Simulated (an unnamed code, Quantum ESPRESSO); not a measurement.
# CdPb in the L10 ordering: electron–phonon coupling with Quantum ESPRESSO, part 2 of 4

Each step names its level of theory.

So far. Step 2 (Tight relaxation): The largest force is now zero by symmetry and the largest stress component 0.0033 GPa. Step 3 (Ground state with pw.x): With these potentials, mesh and smearing the cell is at -0.059 GPa. The relaxed cell has a = 3.376, c = 4.544 Å (conventional setting).

The structure was built from a prototype and need not be the compound's stable phase.

**4. Second program, linear response: cold smearing of 0.2 eV**

Level of this step: DFT PBEsol, scalar-relativistic, plane waves, GBRV ultrasoft pseudopotentials (Quantum ESPRESSO).

ph.x gives each mode's frequency and linewidth; λ of a mode follows from Gaussian double-delta sums over the k mesh, here at four widths.

Contents of ph.in:

```
phonons and couplings
&inputph
   prefix = 'x'
   outdir = './tmp'
   tr2_ph = 1.0d-15
   fildyn = 'x.dyn'
   fildvscf = 'dvscf'
   ldisp = .true.
   nq1 = 2
   nq2 = 2
   nq3 = 2
   electron_phonon = 'simple'
   el_ph_ngauss = 0
   el_ph_sigma = 0.00734986
   el_ph_nsigma = 4
   alpha_mix(1) = 0.5
   amass(1) = 112.414
   amass(2) = 207.2
/
```

Command:

```
$ OMP_NUM_THREADS=1 mpirun -n 4 ph.x -nk 4 -in ph.in > ph.x.log
```

Output:

```text
[banner, memory and clock lines left out]
Program PHONON v.7.5

     ./tmp/x.save/

     IMPORTANT: XC functional enforced from input :
     Exchange-correlation= PBESOL
                           (   1   4  10   8   0   0   0)
     Any further DFT definition will be discarded
     Please, verify this is what you really want

     G-vector sticks info

     negative rho (up, down):  3.915E-02 0.000E+00
     Reading collected, re-writing distributed wavefunctions in ./tmp/

     Dynamical matrices for ( 2, 2, 2)  uniform grid of q-points
     (   6 q-points):
       N         xq(1)         xq(2)         xq(3)
       1   0.000000000   0.000000000   0.000000000
       2   0.000000000   0.000000000  -0.371461584
       3   0.000000000  -0.500000000   0.000000000
       4   0.000000000  -0.500000000  -0.371461584
       5  -0.500000000  -0.500000000   0.000000000
       6  -0.500000000  -0.500000000  -0.371461584

     Number and degeneracy of irreps per q-point
       N         xq(1)         xq(2)         xq(3)   N irreps
       1   0.000000000   0.000000000   0.000000000       4
        1   1   2   2
       2   0.000000000   0.000000000  -0.371461584       4
        1   2   1   2
       3   0.000000000  -0.500000000   0.000000000       6
     No degeneracy
       4   0.000000000  -0.500000000  -0.371461584       6
     No degeneracy
       5  -0.500000000  -0.500000000   0.000000000       4
        1   1   2   2
       6  -0.500000000  -0.500000000  -0.371461584       4
        1   2   1   2

     Saving dvscf to file. Distribute only q points, not irreducible representations.

     Calculation of q =    0.0000000   0.0000000   0.0000000

     phonons and couplings

     bravais-lattice index     =            6
     lattice parameter (alat)  =       6.3793  a.u.
     unit-cell volume          =     349.4481 (a.u.)^3
     number of atoms/cell      =            2
     number of atomic types    =            2
     kinetic-energy cut-off    =      45.0000  Ry
     charge density cut-off    =     360.0000  Ry
     convergence threshold     =      1.0E-15
     beta                      =       0.5000
     number of iterations used =            4
     Exchange-correlation= PBESOL
                           (   1   4  10   8   0   0   0)

     celldm(1)=    6.37934  celldm(2)=    0.00000  celldm(3)=    1.34603
     celldm(4)=    0.00000  celldm(5)=    0.00000  celldm(6)=    0.00000

     crystal axes: (cart. coord. in units of alat)
               a(1) = (  1.0000  0.0000  0.0000 )
               a(2) = (  0.0000  1.0000  0.0000 )
               a(3) = (  0.0000  0.0000  1.3460 )

     reciprocal axes: (cart. coord. in units 2 pi/alat)
               b(1) = (  1.0000  0.0000  0.0000 )
               b(2) = (  0.0000  1.0000  0.0000 )
               b(3) = (  0.0000  0.0000  0.7429 )

     Atoms inside the unit cell:

     Cartesian axes

     site n.  atom      mass           positions (alat units)
        1  Cd    112.4140   tau(    1) = (    0.00000    0.00000    0.00000  )
        2  Pb    207.2000   tau(    2) = (    0.50000    0.50000    0.67302  )

     Computing dynamical matrix for
                    q = (   0.0000000   0.0000000   0.0000000 )

     17 Sym.Ops. (with q -> -q+G )

     G cutoff =  371.1024  (  40347 G-vectors)     FFT grid: ( 40, 40, 54)
     G cutoff =  185.5512  (  14317 G-vectors)  smooth grid: ( 27, 27, 40)

     number of k points=    30  Marzari-Vanderbilt smearing, width (Ry)=  0.0147

     PseudoPot. # 1 for Cd read from file:
     ./pseudo/Cd.upf
     Pseudo is Ultrasoft + core correction, Zval = 12.0
     Using radial grid of  889 points,  6 beta functions with:
                l(1) =   0
                l(2) =   0
                l(3) =   1
                l(4) =   1
                l(5) =   2
                l(6) =   2
     Q(r) pseudized with  6 coefficients,  rinner =    1.000   1.000   1.000
                                                       1.000   1.000

     PseudoPot. # 2 for Pb read from file:
     ./pseudo/Pb.upf
     Pseudo is Ultrasoft + core correction, Zval = 14.0
     Using radial grid of  899 points,  6 beta functions with:
                l(1) =   0
                l(2) =   0
                l(3) =   1
                l(4) =   1
                l(5) =   2
                l(6) =   2
     Q(r) pseudized with  6 coefficients,  rinner =    1.000   1.000   1.000
                                                       1.000   1.000

     Mode symmetry, D_4h(4/mmm) point group:

     Atomic displacements:
     There are    4 irreducible representations

     Representation     1      1 modes -  To be done

     Representation     2      1 modes -  To be done

     Representation     3      2 modes -  To be done

     Representation     4      2 modes -  To be done

     Alpha used in Ewald sum =   2.8000

     negative rho (up, down):  3.915E-02 0.000E+00

     Representation #   1 mode #   1

     Self-consistent Calculation

     Pert. #  1: Fermi energy shift (Ry) =     0.0000E+00     0.0000E+00

      thresh= 1.000E-02 alpha_mix =  0.500 |ddv_scf|^2 =  3.864E-05

     Pert. #  1: Fermi energy shift (Ry) =     0.0000E+00     0.0000E+00

      thresh= 6.216E-04 alpha_mix =  0.500 |ddv_scf|^2 =  7.090E-06

     Pert. #  1: Fermi energy shift (Ry) =     0.0000E+00     0.0000E+00

      thresh= 2.663E-04 alpha_mix =  0.500 |ddv_scf|^2 =  7.311E-09

     Pert. #  1: Fermi energy shift (Ry) =     0.0000E+00     0.0000E+00

      thresh= 8.551E-06 alpha_mix =  0.500 |ddv_scf|^2 =  1.708E-09

     Pert. #  1: Fermi energy shift (Ry) =     0.0000E+00     0.0000E+00

      thresh= 4.133E-06 alpha_mix =  0.500 |ddv_scf|^2 =  1.343E-11

     Pert. #  1: Fermi energy shift (Ry) =     0.0000E+00     0.0000E+00

      thresh= 3.665E-07 alpha_mix =  0.500 |ddv_scf|^2 =  2.693E-13

     Pert. #  1: Fermi energy shift (Ry) =     0.0000E+00     0.0000E+00

      thresh= 5.190E-08 alpha_mix =  0.500 |ddv_scf|^2 =  4.205E-14

     Pert. #  1: Fermi energy shift (Ry) =     0.0000E+00     0.0000E+00

      thresh= 2.051E-08 alpha_mix =  0.500 |ddv_scf|^2 =  4.310E-16

     End of self-consistent calculation

     Convergence has been achieved

     Representation #   2 mode #   2

     Self-consistent Calculation

     Pert. #  1: Fermi energy shift (Ry) =     0.0000E+00     0.0000E+00

      thresh= 1.000E-02 alpha_mix =  0.500 |ddv_scf|^2 =  4.503E-05

     Pert. #  1: Fermi energy shift (Ry) =     0.0000E+00     0.0000E+00

      thresh= 6.711E-04 alpha_mix =  0.500 |ddv_scf|^2 =  8.312E-06

     Pert. #  1: Fermi energy shift (Ry) =     0.0000E+00     0.0000E+00

      thresh= 2.883E-04 alpha_mix =  0.500 |ddv_scf|^2 =  1.716E-08

[...]
19.1191  19.7304  19.9184  22.0993  22.7371  22.9135  25.3528

          k =-0.5000-0.5000 0.0000 (  1804 PWs)   bands (ev):

[...]
15.9869  16.6663  18.7871  19.1204  20.1139  20.1139  20.1289

          k =-1.0000-1.0000-0.3715 (  1778 PWs)   bands (ev):

[...]
18.7189  18.7189  19.0798  19.8975  20.8571  20.9546  21.1555

          k =-0.5000-0.5000 0.1857 (  1796 PWs)   bands (ev):

    -5.8024  -5.7260  -5.7260  -5.5649  -5.3873   2.1881   2.4856   2.4856
     2.7909   3.0856   5.1527   9.2425   9.2425  11.2267  13.1116  14.1606
    14.1606  14.7529  19.0581  21.3640  22.5007  22.5007  23.0461

          k =-1.0000-1.0000-0.1857 (  1774 PWs)   bands (ev):

    -5.9262  -5.7659  -5.6009  -5.6009  -5.5308   0.4408   2.2859   2.4620
     2.7430   2.7430   2.8782   6.1579  13.5505  15.1731  15.1731  18.5758
    19.0906  19.5569  20.4810  20.4810  20.6084  21.6652  25.8202

          k =-0.5000-0.5000-0.3715 (  1816 PWs)   bands (ev):

    -5.7981  -5.7265  -5.7265  -5.5496  -5.3872   2.2944   2.4027   2.4027
     2.8216   3.0858   5.0347  10.3274  10.3274  11.8591  12.3814  12.3953
    12.3953  13.2201  19.0608  25.1670  26.3413  26.3413  26.9141

          k =-1.0000-1.0000-0.7429 (  1811 PWs)   bands (ev):

    -5.9276  -5.7786  -5.6005  -5.6005  -5.5314   0.1040   2.2894   2.4583
     2.7699   2.7699   2.8804   9.2378   9.5750  14.5959  14.5959  18.2881
    19.0782  19.3686  22.0902  22.4583  22.4583  22.5539  26.4166

     the Fermi energy is    11.4878 ev

     Writing config to output data dir ./tmp/_ph0/x.q_6/x.save/ :
     XML data file

     phonons and couplings

     bravais-lattice index     =            6
     lattice parameter (alat)  =       6.3793  a.u.
     unit-cell volume          =     349.4481 (a.u.)^3
     number of atoms/cell      =            2
     number of atomic types    =            2
     kinetic-energy cut-off    =      45.0000  Ry
     charge density cut-off    =     360.0000  Ry
     convergence threshold     =      1.0E-15
     beta                      =       0.5000
     number of iterations used =            4
     Exchange-correlation= PBESOL
                           (   1   4  10   8   0   0   0)

     celldm(1)=    6.37934  celldm(2)=    0.00000  celldm(3)=    1.34603
     celldm(4)=    0.00000  celldm(5)=    0.00000  celldm(6)=    0.00000

     crystal axes: (cart. coord. in units of alat)
               a(1) = (  1.0000  0.0000  0.0000 )
               a(2) = (  0.0000  1.0000  0.0000 )
               a(3) = (  0.0000  0.0000  1.3460 )

     reciprocal axes: (cart. coord. in units 2 pi/alat)
               b(1) = (  1.0000  0.0000  0.0000 )
               b(2) = (  0.0000  1.0000  0.0000 )
               b(3) = (  0.0000  0.0000  0.7429 )

     Atoms inside the unit cell:

     Cartesian axes

     site n.  atom      mass           positions (alat units)
        1  Cd    112.4140   tau(    1) = (    0.00000    0.00000    0.00000  )
        2  Pb    207.2000   tau(    2) = (    0.50000    0.50000    0.67302  )

     Computing dynamical matrix for
                    q = (  -0.5000000  -0.5000000  -0.3714616 )

     17 Sym.Ops. (with q -> -q+G )

     G cutoff =  371.1024  (  40347 G-vectors)     FFT grid: ( 40, 40, 54)
     G cutoff =  185.5512  (  14317 G-vectors)  smooth grid: ( 27, 27, 40)

     number of k points=    60  Marzari-Vanderbilt smearing, width (Ry)=  0.0147

     PseudoPot. # 1 for Cd read from file:
     ./pseudo/Cd.upf
     Pseudo is Ultrasoft + core correction, Zval = 12.0
     Using radial grid of  889 points,  6 beta functions with:
[...]
l(5) =   2
                l(6) =   2
     Q(r) pseudized with  6 coefficients,  rinner =    1.000   1.000   1.000
                                                       1.000   1.000

     PseudoPot. # 2 for Pb read from file:
     ./pseudo/Pb.upf
     Pseudo is Ultrasoft + core correction, Zval = 14.0
     Using radial grid of  899 points,  6 beta functions with:
                l(1) =   0
                l(2) =   0
                l(3) =   1
                l(4) =   1
                l(5) =   2
                l(6) =   2
     Q(r) pseudized with  6 coefficients,  rinner =    1.000   1.000   1.000
                                                       1.000   1.000

     Mode symmetry, D_4h(4/mmm) point group:

     Atomic displacements:
     There are    4 irreducible representations

     Representation     1      1 modes -  To be done

     Representation     2      2 modes -  To be done

     Representation     3      1 modes -  To be done

     Representation     4      2 modes -  To be done

     Alpha used in Ewald sum =   2.8000

     negative rho (up, down):  3.915E-02 0.000E+00

     Representation #   1 mode #   1

     Self-consistent Calculation

[...]
End of self-consistent calculation

     Convergence has been achieved

     Representation #   2 modes #   2   3

     Self-consistent Calculation

[...]
End of self-consistent calculation

     Convergence has been achieved

     Representation #   3 mode #   4

     Self-consistent Calculation

[...]
End of self-consistent calculation

     Convergence has been achieved

     Representation #   4 modes #   5   6

     Self-consistent Calculation

      thresh= 1.000E-02 alpha_mix =  0.500 |ddv_scf|^2 =  9.133E-06

      thresh= 3.022E-04 alpha_mix =  0.500 |ddv_scf|^2 =  7.356E-07

      thresh= 8.577E-05 alpha_mix =  0.500 |ddv_scf|^2 =  2.893E-09

      thresh= 5.379E-06 alpha_mix =  0.500 |ddv_scf|^2 =  4.510E-11

      thresh= 6.716E-07 alpha_mix =  0.500 |ddv_scf|^2 =  1.518E-12

      thresh= 1.232E-07 alpha_mix =  0.500 |ddv_scf|^2 =  8.342E-14

      thresh= 2.888E-08 alpha_mix =  0.500 |ddv_scf|^2 =  1.137E-15

      thresh= 3.373E-09 alpha_mix =  0.500 |ddv_scf|^2 =  1.751E-16

     End of self-consistent calculation

     Convergence has been achieved

     Number of q in the star =    1
     List of q in the star:
          1  -0.500000000  -0.500000000  -0.371461584

     Diagonalizing the dynamical matrix

     q = (   -0.500000000  -0.500000000  -0.371461584 )

 **************************************************************************
     freq (    1) =       0.951210 [THz] =      31.728951 [cm-1]
     freq (    2) =       2.066825 [THz] =      68.941854 [cm-1]
     freq (    3) =       2.066825 [THz] =      68.941854 [cm-1]
     freq (    4) =       2.127104 [THz] =      70.952545 [cm-1]
     freq (    5) =       2.127104 [THz] =      70.952545 [cm-1]
     freq (    6) =       2.156416 [THz] =      71.930307 [cm-1]
 **************************************************************************

     Mode symmetry, D_4h(4/mmm) point group:

     freq (   1-   1) =         31.7  [cm-1]   --> B_2g X_3  M_3
     freq (   2-   3) =         68.9  [cm-1]   --> E_g  X_5  M_5
     freq (   4-   5) =         71.0  [cm-1]   --> E_u  X_5' M_5'
     freq (   6-   6) =         71.9  [cm-1]   --> A_2u X_4' M_4'

     Gaussian Broadening:   0.007 Ry, ngauss=   0
     DOS =  3.612077 states/spin/Ry/Unit Cell at Ef= 11.529120 eV
     double delta at Ef =  0.011385
[...]
Gaussian Broadening:   0.015 Ry, ngauss=   0
     DOS =  4.941250 states/spin/Ry/Unit Cell at Ef= 11.482202 eV
     double delta at Ef =  9.212490
[...]
Gaussian Broadening:   0.022 Ry, ngauss=   0
     DOS =  5.866384 states/spin/Ry/Unit Cell at Ef= 11.446211 eV
     double delta at Ef = 32.091118
[...]
lambda(    5)=  0.0411   gamma=    1.04 GHz
     lambda(    6)=  0.0237   gamma=    0.62 GHz

     Gaussian Broadening:   0.029 Ry, ngauss=   0
     DOS =  6.032596 states/spin/Ry/Unit Cell at Ef= 11.414898 eV
     double delta at Ef = 47.406881
     lambda(    1)=  0.5524   gamma=    2.88 GHz
     lambda(    2)=  0.0830   gamma=    2.04 GHz
     lambda(    3)=  0.0830   gamma=    2.04 GHz
     lambda(    4)=  0.0539   gamma=    1.41 GHz
     lambda(    5)=  0.0539   gamma=    1.41 GHz
     lambda(    6)=  0.0401   gamma=    1.07 GHz
```

This step gave:

| Quantity | Value |
| --- | --- |
| highest frequency, solved or plainly interpolated | 107.5 cm⁻¹ |

As ph.x prints them, no sum rule imposed; at the zone centre the sum is no linewidth. Double-delta sums:

```csv
q1,q2,q3,star,mode,omega (meV),"lambda_q, sigma 0.1 eV","lambda_q, sigma 0.2 eV","lambda_q, sigma 0.3 eV","lambda_q, sigma 0.4 eV",half width at sigma 0.2 (meV)
0,0,0,1,1,-0.7487,0,0,0,0,0
0,0,0,1,2,-0.7487,0,0,0,0,0
0,0,0,1,3,-0.7092,0,0,0,0,1.65e-4
0,0,0,1,4,7.446,0,0,1.00e-4,9.00e-4,0
0,0,0,1,5,7.446,0,0,1.00e-4,9.00e-4,0
0,0,0,1,6,11.91,0.0413,0.0748,0.063,0.0515,0.01212
0,0,0.5,1,1,-2.775,-0.1541,-4.339,-3.428,-2.528,0.03813
0,0,0.5,1,2,-2.775,-0.1541,-4.339,-3.428,-2.528,0.03813
0,0,0.5,1,3,6.074,2.00e-4,0.0276,0.0508,0.0534,0.001158
0,0,0.5,1,4,6.074,2.00e-4,0.0276,0.0508,0.0534,0.001158
0,0,0.5,1,5,8.221,0.0052,0.1909,0.3743,0.4249,0.01472
0,0,0.5,1,6,11.95,0.0082,0.1097,0.1561,0.158,0.01787
0,0.5,0,2,1,1.958,0,0,0,0,0
0,0.5,0,2,2,4.08,0.0059,0.3729,0.5552,0.5549,0.007072
0,0.5,0,2,3,6.125,0,0.0018,0.008,0.0114,8.27e-5
0,0.5,0,2,4,9.539,0,0.0033,0.0181,0.0337,3.31e-4
0,0.5,0,2,5,9.635,0,3.00e-4,0.0089,0.0233,4.14e-5
0,0.5,0,2,6,11.39,0,2.00e-4,0.0021,0.0071,4.14e-5
0,0.5,0.5,2,1,-3.637,0,-0.0595,-0.1578,-0.2216,9.10e-4
0,0.5,0.5,2,2,-1.44,0,0,0,0,0.002316
0,0.5,0.5,2,3,4.232,0,0.1174,0.314,0.3492,0.002399
0,0.5,0.5,2,4,5.724,0,0.0259,0.0609,0.0662,9.51e-4
0,0.5,0.5,2,5,10.64,0,0.0435,0.0897,0.0922,0.005625
0,0.5,0.5,2,6,13.33,0,0.014,0.0318,0.0422,0.002854
0.5,0.5,0,1,1,5.081,0.401,0.1725,0.0999,0.0841,0.005087
0.5,0.5,0,1,2,5.081,0.401,0.1725,0.0999,0.0841,0.005087
0.5,0.5,0,1,3,5.625,0.0932,0.1592,0.1149,0.0934,0.005749
0.5,0.5,0,1,4,8.722,0.0367,0.0655,0.0634,0.0655,0.005666
0.5,0.5,0,1,5,11.24,0.0283,0.1287,0.1359,0.1275,0.01853
0.5,0.5,0,1,6,11.24,0.0283,0.1287,0.1359,0.1275,0.01853
0.5,0.5,0.5,1,1,3.934,4.00e-4,0.16,0.3816,0.5524,0.002812
0.5,0.5,0.5,1,2,8.548,0,0.0137,0.0494,0.083,0.001158
0.5,0.5,0.5,1,3,8.548,0,0.0137,0.0494,0.083,0.001158
0.5,0.5,0.5,1,4,8.797,0,0.0175,0.0411,0.0539,0.00153
0.5,0.5,0.5,1,5,8.797,0,0.0175,0.0411,0.0539,0.00153
0.5,0.5,0.5,1,6,8.918,0,0.0071,0.0237,0.0401,6.20e-4
```

(Part 2 of 4 ends here.)

[Logs are printed without paths, hosts, clocks, repeated set-up lines and the standing remarks that a program may print on its own settings, such as how far it seeks lower states.]

[Hosts, paths, dates, database ids (printed as entryN), source tags and the programs' standing remarks are cut or masked in the printed files.]
